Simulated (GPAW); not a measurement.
# LiBr (honeycomb monolayer): sheet polarisability, part 2 of 2

Wanted: the sheet polarisability of LiBr (honeycomb monolayer), with cost.

GPAW 26.7.0; LDA and many-body steps on it, plane waves.

So far. Step 3 (RPA response): The static value is 0.42. Step 4 (RPA response, local-field cutoff (18×18×1 mesh, 226 …): The static value is 0.57.

### 6. RPA response, scissors (18×18×1 mesh, 226 bands, screening to 50 eV, broadening 0.2 eV)

Level of this step: linear response, RPA, on LDA, plane waves, PAW (GPAW).

Contents of run.py:

```python
import json
import numpy as np
from gpaw.mpi import world
from gpaw.response.df import DielectricFunction

df = DielectricFunction('full.gpw',
    ecut=50,
    nbands=226,
    eta=0.2,
    frequencies={'type': 'nonlinear', 'domega0': 0.05, 'omega2': 10.0},
    intraband=False,
    truncation='2D',
    eshift=0.5,
    txt='df.txt')
res = {'optical': {}, 'eels': []}
for d in 'x':
    y0, y = df.get_polarizability(direction=d, xc='RPA', filename=None)
    res['optical'][d] = [y0.real, y0.imag, y.real, y.imag]
res['w'] = df.get_frequencies()
for q_c in []:
    res['eels'].append(df.get_eels_spectrum(q_c=q_c, xc='RPA', filename=None))

if world.rank == 0:
    with open('result.json', 'w') as f:
        json.dump(res, f, default=lambda x: x.tolist())
```

Run with:

```console
$ mpirun -n 4 gpaw python run.py
```

Numbers of over 12 decimals in the logs are rounded to 6 here.

The log of the run:

```text
Using integrator: PointIntegrator
NonLinearFrequencyDescriptor(from 0.000 to 87.042 eV, 379 points)
Nonperiodic BCs:  [False False  True]
Using integrator: PointIntegrator
NonLinearFrequencyDescriptor(from 0.000 to 87.042 eV, 379 points)
Nonperiodic BCs:  [False False  True]

Calculating chi0 body with:
    Ground state adapter containing:
    Number of spins: 1
    Number of kpoints: 324
    Number of irreducible kpoints: 37
    Number of completely occupied states: 4
    Number of partially occupied states: 4
    Occupied states memory: 2.4609375 M / cpu

[...]
Ground state adapter containing:
    Number of spins: 1
    Number of kpoints: 324
    Number of irreducible kpoints: 37
    Number of completely occupied states: 4
    Number of partially occupied states: 4
    Occupied states memory: 2.4609375 M / cpu

    Linear response parametrization:
    Number of frequency points: 379
    Planewave cutoff: 50.0
    Number of bands: 226
    Number of planewaves: 139
    Broadening (eta): 0.2
Integrating chi0 head and wings.

Symmetries of q_c:
    Direct symmetries (Uq -> q): 6
    Indirect symmetries (TUq -> q): 6
In total 12 allowed symmetries.

  [... matrices ...]
37 groups of equivalent kpoints. 88.580247% reduction.

Integral kind: spectral function wings
```

Wall time 26 s (4 MPI ranks of Arm Neoverse V1, shared host); peak memory 2.3 GiB.

This step gave:

* static polarisability of the sheet (Å): 0.4009
* the same without local fields: 0.5429

The static value is 0.40.

The Im polarisability of the sheet has structure finer than the step of the table below, so its rows give means over 2 eV, whole bins alone (the curve runs from 0 to 39.8 eV). Peaks (eV: height): xx, no local fields 7.6: 1.72, 9.6: 1.49; xx, local fields 7.8: 0.999, 9.8: 0.788, 17.2: 0.370.

RPA, broadening 0.2 eV. Im polarisability of the sheet against photon energy; means over each step:

| photon energy (eV) | xx, no local fields (Å) | xx, local fields (Å) |
| --- | --- | --- |
| 2 | 0.00642 | 0.00434 |
| 4 | 0.0221 | 0.0151 |
| 6 | 0.280 | 0.206 |
| 8 | 1.22 | 0.772 |
| 10 | 1.16 | 0.715 |
| 12 | 0.545 | 0.488 |
| 14 | 0.272 | 0.251 |
| 16 | 0.280 | 0.193 |
| 18 | 0.127 | 0.227 |
| 20 | 0.0823 | 0.126 |
| 22 | 0.0535 | 0.0917 |
| 24 | 0.0417 | 0.0741 |
| 26 | 0.0280 | 0.0647 |
| 28 | 0.0198 | 0.0517 |
| 30 | 0.0152 | 0.0370 |
| 32 | 0.0133 | 0.0414 |
| 34 | 0.00813 | 0.0302 |
| 36 | 0.00695 | 0.0232 |
| 38 | 0.00467 | 0.0157 |

### 7. RPA response, q off the mesh (18×18×1 mesh, 226 bands, screening to 30 eV, broadening 0.2 eV)

Changes to run.py since step 6:

```diff
@@ -6,3 +6,3 @@
 df = DielectricFunction('full.gpw',
-    ecut=50,
+    ecut=30,
     nbands=226,
@@ -12,3 +12,2 @@
     truncation='2D',
-    eshift=0.5,
     txt='df.txt')
@@ -19,3 +18,3 @@
 res['w'] = df.get_frequencies()
-for q_c in []:
+for q_c in [[0.137, 0, 0]]:
     res['eels'].append(df.get_eels_spectrum(q_c=q_c, xc='RPA', filename=None))
```

Run with:

```console
$ mpirun -n 4 gpaw python run.py
```

The log of the run:

```text
Using integrator: PointIntegrator
NonLinearFrequencyDescriptor(from 0.000 to 87.042 eV, 379 points)
Nonperiodic BCs:  [False False  True]
Using integrator: PointIntegrator
NonLinearFrequencyDescriptor(from 0.000 to 87.042 eV, 379 points)
Nonperiodic BCs:  [False False  True]

Calculating chi0 body with:
    Ground state adapter containing:
    Number of spins: 1
    Number of kpoints: 324
    Number of irreducible kpoints: 37
    Number of completely occupied states: 4
    Number of partially occupied states: 4
    Occupied states memory: 2.4609375 M / cpu

[...]
Number of frequency points: 379
    Planewave cutoff: 30.0
    Number of bands: 226
    Number of planewaves: 59
    Broadening (eta): 0.2
    comm.size: 4
    kncomm.size: 4
    blockcomm.size: 1

    Memory estimate of potentially large arrays:
        chi0_wGG: 20.130905 M / cpu
Integrating chi0 body.

Symmetries of q_c:
    Direct symmetries (Uq -> q): 2
    Indirect symmetries (TUq -> q): 0
In total 2 allowed symmetries.

  [... matrices ...]
171 groups of equivalent kpoints. 47.222222% reduction.

Integral kind: spectral function

--- the script ended with ---
ValueError: Requested k-point is not on the grid. Please check that your q-points of interest are commensurate with the k-point grid.
```

Run time: 30 s. Hardware: 4 MPI ranks; peak memory 1.7 GiB.

The run stopped with an error after 30 s.

The program's words: ValueError: Requested k-point is not on the grid. Please check that your q-points of interest are commensurate with the k-point grid.

The fault put into this input: q off the mesh.

### 8. The runs together

Times are wall times on 4 MPI ranks of Arm Neoverse V1, shared host, good to a factor of about two.

The polarisability of a sheet is α = (ε − 1) L / 4π, with L the height of the cell, and does not depend on L.

| run | static polarisability (Å) | without local fields | time |
| --- | --- | --- | --- |
| RPA response | 0.42 | 0.57 | 3.5 min |
| RPA response, local-field cutoff (18×18×1 mesh, 226 bands, screening to 5 eV, broadening 0.2 eV) | 0.57 | 0.57 | 40 s |
| RPA response, fewer bands (18×18×1 mesh, 9 bands, screening to 50 eV, broadening 0.2 eV) | 0.37 | 0.44 | 5.4 s |
| RPA response, scissors (18×18×1 mesh, 226 bands, screening to 50 eV, broadening 0.2 eV) | 0.40 | 0.54 | 26 s |

### 9. What came out

```
RPA response                                                                                     : static polarisability (Å) 0.42
RPA response, local-field cutoff (18×18×1 mesh, 226 bands, screening to 5 eV, broadening 0.2 eV) : static polarisability (Å) 0.57
RPA response, fewer bands (18×18×1 mesh, 9 bands, screening to 50 eV, broadening 0.2 eV)         : static polarisability (Å) 0.37
RPA response, scissors (18×18×1 mesh, 226 bands, screening to 50 eV, broadening 0.2 eV)          : static polarisability (Å) 0.40
```

**Reading.** In the optical limit the electronic static polarisability (Å) is 0.42, against 0.57 without local fields. RPA response, local-field cutoff (18×18×1 mesh, 226 bands, screening to 5 eV, broadening 0.2 eV): static polarisability (Å) = 0.57. RPA response, fewer bands (18×18×1 mesh, 9 bands, screening to 50 eV, broadening 0.2 eV): static polarisability (Å) = 0.37. RPA response, scissors (18×18×1 mesh, 226 bands, screening to 50 eV, broadening 0.2 eV): static polarisability (Å) = 0.40. ε(0) converges slowly with a Γ-centred mesh, and this one is not shown settled. Unless a shift is named, the levels are those of the density functional, and only a kernel with a long-range part can bind an exciton.

[Paths, hosts, dates, memory and timing lines, banners, echoed tables and standing remarks are left out of the program output.]

[Logs are printed without paths, hosts, clocks, repeated set-up lines and the standing remarks that a program may print on its own settings, such as how far it seeks lower states.]

[Runs of the session that timed out or met a known fault of the program may be left out.]

[Hosts, paths, dates, database ids (printed as entryN), source tags and the programs' standing remarks are cut or masked in the printed files.]
